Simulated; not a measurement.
# AlP (model cell, started as CsCl type): phonon inputs changed, part 2 of 2

Aim: a phonon run on AlP (model cell, started as CsCl type) at the usual settings, then tests of other inputs against it.

DFT PBE, scalar-relativistic, plane waves, PAW.

So far, highest frequency on the path or at a solved wavevector (cm⁻¹): step 3 (the dispersion) 227.

The structure was built from a prototype and need not be the compound's stable phase.

## (5) Test: spin polarisation on

The change under test: spin polarisation on. A non-magnetic cell should fall back to the same result. Against the base run the input also has no q mesh and Gaussian smearing of 0.05 eV.

The input, input.yaml:

```yaml
crystal:
  lattice:
    - [3.1209647278, 0.0, 0.0]
    - [0.0, 3.1209647278, 0.0]
    - [0.0, 0.0, 3.1209647278]
  atoms:
    - { symbol: Al, position: [0.0, 0.0, 0.0], spin: 1.0 }
    - { symbol: P, position: [0.5, 0.5, 0.5] }
kpoints:
  mp_grid: { grid: [12, 12, 12] }
hamiltonian:
  xc: pbe
scf:
  occupations: { method: gaussian, width: 0.05 }
output:
  eigenvalues: true
  populations: true
magnetization:
  spin_polarized: true
phonons:
  method: dfpt
```

On the command line:

```console
$ dft run input.yaml --threads 4 --pin off --max-ram 7168MiB --backend cpu --events-out ev --progress --plain --runs-dir out
```

Numbers of over 12 decimals in the logs are rounded to 6 here.

Output:

```text
[...]
Crystal: 2 atoms, lattice volume = 30.400 Å³
Basis set: ecut = 420 eV, 619 PW (Γ), exchange–correlation on 48×48×48 points (8 copies of the dense FFT grid, shifted against one another)
Bands: 9, of which v1, the nominal top of the filled ones, is band 4 counted from 1 (3 counted from 0)
Symmetry: 48 space group operations
[...]
k-points: 84 of 1728
[...]
Starting moments: Σ|m| = 1 μB on 1 of 2 sites
[...]
SCF 1 converged in 15 iterations: F = -1292.948371 eV  dr2 = 1.44e-14
[...]
Bands: 8, of which v1, the nominal top of the filled ones, is band 4 counted from 1 (3 counted from 0)
k-points: 196 of 1728 (irreducible under 8 space group operations, time reversal used)
[...]
Stability of the state it starts from, as read at its close in the collinear treatment: not read negative (Ritz values of 1 − χ₀K, real part plus size of imaginary part, from 0.55 to 0.66, by its mixing steps under the symmetry group of the SCF that read it); its run was given moments
[...]
SCF iter   3: F=-1292.948371 eV  HF=-1292.948371 eV  |F-HF|=0.00e0  |Δ(HF+E_count)|=    0.00e0  Δρ=1.33e-8 (↑1.33e-8 ↓1.33e-8)  dr2=3.35e-13  dr2_m=0.00e0  M=0.000 μB ∫|m|=0.000 μB  ethr=1.00e-12  ⟨swp⟩=2.9  Hψ=5005  notcnv=0
SCF 2 converged in 3 iterations: F = -1292.948371 eV  dr2 = 3.35e-13
[...]
SCF converged after 3 iterations
Magnetization: 0.0000 μB (4.0000 up, 4.0000 down)
Absolute magnetization: 0.0000 μB (∫|ρ↑−ρ↓|)
[...]
Per-site moments (μB) at R_I (Å): [(0.0, 1.114919), (0.0, 1.114919)]
Free energy (F): -1292.948371 eV
[...]
Internal energy: -1292.946710 eV  (E = F + TS)
E sigma→0 (E₀):  -1292.947541 eV
Entropy (-TS):   -0.001661 eV (-0.831 meV/atom)
Fermi energy:    9.522708 eV
[...]
--- Band table (eV; the first three rows and the last of 392) ---
[...]
ASR residual: 7.908e-6 → 0.000e0 eV/Å²; symmetrization residual: 7.854e-7 eV/Å²
  ASR residual per site (eV/Å²): 6.16e-7 7.91e-6
  Γ frequencies (cm⁻¹): 0.00 0.00 0.00 150.35 150.35 150.35
[...]
--- Löwdin populations: 2 sites ---
  site symbol       q [e]    m [muB]
     0     Al      2.8230     0.0000
     1      P      5.0430     0.0000
  spilling = 0.016748 (of n_electrons = 8.000000)
```

Wall time 5.6 s (4 threads of Arm Neoverse V2, shared host); peak memory 0.52 GiB; 20 s of CPU time.

This step gave:

- sum-rule residual before enforcement: 7.91e-6 eV/Å²
- highest optical mode at the zone centre (no LO-TO term): 150.3 cm⁻¹
- lowest optical zone-centre mode: 150.3 cm⁻¹

Patterns of degenerate modes are one choice out of their space. Modes at Γ, with each element's share of the kinetic energy:

```csv
mode,frequency (cm⁻¹),symmetry,Al %,P %
1,0.0,acoustic,47,53
2,0.0,acoustic,47,53
3,0.0,acoustic,47,53
4,150.3,T1u,53,47
5,150.3,T1u,53,47
6,150.3,T1u,53,47
```

With spin polarisation on the modes at Γ move by up to 1.5 cm⁻¹.

## (6) Test: listed wavevectors

The change under test: listed wavevectors. Wavevectors can be solved one by one, with no interpolation.

The input, input.yaml:

```yaml
crystal:
  lattice:
    - [3.1209647278, 0.0, 0.0]
    - [0.0, 3.1209647278, 0.0]
    - [0.0, 0.0, 3.1209647278]
  atoms:
    - { symbol: Al, position: [0.0, 0.0, 0.0] }
    - { symbol: P, position: [0.5, 0.5, 0.5] }
kpoints:
  mp_grid: { grid: [12, 12, 12] }
hamiltonian:
  xc: pbe
scf:
  occupations: { method: methfessel_paxton, width: 0.15 }
output:
  eigenvalues: true
phonons:
  method: dfpt
  qpoints: [[0.5, 0, 0], [0.5, 0.5, 0], [0.25, 0, 0]]
```

Output:

```text
[...]
Crystal: 2 atoms, lattice volume = 30.400 Å³
Basis set: ecut = 420 eV, 619 PW (Γ), exchange–correlation on 48×48×48 points (8 copies of the dense FFT grid, shifted against one another)
Bands: 8, of which v1, the nominal top of the filled ones, is band 4 counted from 1 (3 counted from 0)
Symmetry: 48 space group operations
k-points: 84 of 1728
[...]
SCF iter   1: F=—  HF=-1292.949522 eV  |F-HF|=—  |Δ(HF+E_count)|=         —  Δρ=2.95e-3  dr2=4.98e-3  ethr=1.77e-3  ⟨swp⟩=5.2  Hψ=5371  notcnv=0
[...]
SCF iter   7: F=-1292.947797 eV  HF=-1292.947797 eV  |F-HF|=1.36e-12  |Δ(HF+E_count)|=  6.03e-11  S|Δr|=    0.00e0  Δρ=5.15e-8  dr2=1.53e-12  ethr=1.00e-12  ⟨swp⟩=7.0  Hψ=3658  notcnv=0
SCF 1 converged in 7 iterations: F = -1292.947797 eV  dr2 = 1.53e-12
[...]
SCF converged after 7 iterations
[...]
Free energy (F): -1292.947797 eV
[...]
Internal energy: -1292.946774 eV  (E = F + TS)
E sigma→0 (E₀):  -1292.947541 eV
Entropy (-TS):   -0.001023 eV (-0.511 meV/atom)
Fermi energy:    9.535147 eV
[...]
--- Band table (eV; the first three rows and the last of 84) ---
[...]
ASR residual: 1.880e-5 → 0.000e0 eV/Å²; symmetrization residual: 6.843e-7 eV/Å²
  ASR residual per site (eV/Å²): 1.76e-6 1.88e-5
  Γ frequencies (cm⁻¹): 0.00 0.00 0.00 151.81 151.81 151.81
[...]
--- Phonons (arbitrary-q DFPT): 3 explicit q-points ---
  q = [0.5, 0, 0] (4 solved perturbations in 1078 linear systems a pass and spin channel, the states on 343 of 1728 k-point pairs; hermiticity 6.79e-14, symmetrization 2.21e-14): -136.25 -136.25 124.20 124.20 176.35 206.81
[...]
```

It took 18 s on 4 threads; peak memory 0.68 GiB; 68 s of CPU time.

This step gave:

| Quantity | Value |
| --- | --- |
| sum-rule residual before enforcement | 1.88e-5 eV/Å² |
| highest optical mode at the zone centre (no LO-TO term) | 151.8 cm⁻¹ |
| lowest optical zone-centre mode | 151.8 cm⁻¹ |

Frequencies (cm⁻¹) solved at each listed wavevector; negative means imaginary. Points related by symmetry give equal rows. Frequencies by wavevector, by row:

```csv
q in reciprocal lattice units,mode 1,mode 2,mode 3,mode 4,mode 5,mode 6
0.5 0 0,-136.2,-136.2,124.2,124.2,176.3,206.8
0.5 0.5 0,-267.6,65.6,120.1,120.1,220.7,220.7
0.25 0 0,-48.5,-48.5,110.8,127.6,127.6,164.9
```

Patterns of degenerate modes are one choice out of their space. The modes at Γ (shares of kinetic energy by element, %):

```csv
mode,frequency (cm⁻¹),symmetry,Al %,P %
1,0.0,acoustic,47,53
2,0.0,acoustic,47,53
3,0.0,acoustic,47,53
4,151.8,T1u,53,47
5,151.8,T1u,53,47
6,151.8,T1u,53,47
```

Solved one by one, the lowest modes are -136.2 cm⁻¹ at q = (0.5, 0, 0), -267.6 cm⁻¹ at q = (0.5, 0.5, 0) and -48.5 cm⁻¹ at q = (0.25, 0, 0).

## (7) What came out

```yaml
highest_optical_mode_at_the_zone_centre_no_lo_to_term_base: 152 cm⁻¹
lowest_optical_zone_centre_mode_base: 152 cm⁻¹
highest_optical_mode_at_the_zone_centre_no_lo_to_term_spin_polarisation_on: 150 cm⁻¹
lowest_optical_zone_centre_mode_spin_polarisation_on: 150 cm⁻¹
highest_optical_mode_at_the_zone_centre_no_lo_to_term_listed_wavevectors: 152 cm⁻¹
lowest_optical_zone_centre_mode_listed_wavevectors: 152 cm⁻¹
```

**Reading.** With field response on the run ended with an error: a field response asked of a metal. With spin polarisation on the modes at Γ move by up to 1.5 cm⁻¹. Solved one by one, the lowest modes are -136.2 cm⁻¹ at q = (0.5, 0, 0), -267.6 cm⁻¹ at q = (0.5, 0.5, 0) and -48.5 cm⁻¹ at q = (0.25, 0, 0). The base run itself has imaginary modes: it ran to its end, but the structure is not a minimum. With no gap, or one that is small against the smearing, the frequencies hang on the k mesh and the smearing, most of all near Kohn anomalies. The starting cell was built on a prototype and not taken from a measurement, so the phase need not exist. These are harmonic frequencies at zero temperature: anharmonic shifts, linewidths and thermal expansion are left out.

[Logs are printed without paths, hosts, clocks, repeated set-up lines and the standing remarks that a program may print on its own settings, such as how far it seeks lower states.]

[Hosts, paths, dates, database ids (printed as entryN), source tags and the programs' standing remarks are cut or masked in the printed files.]
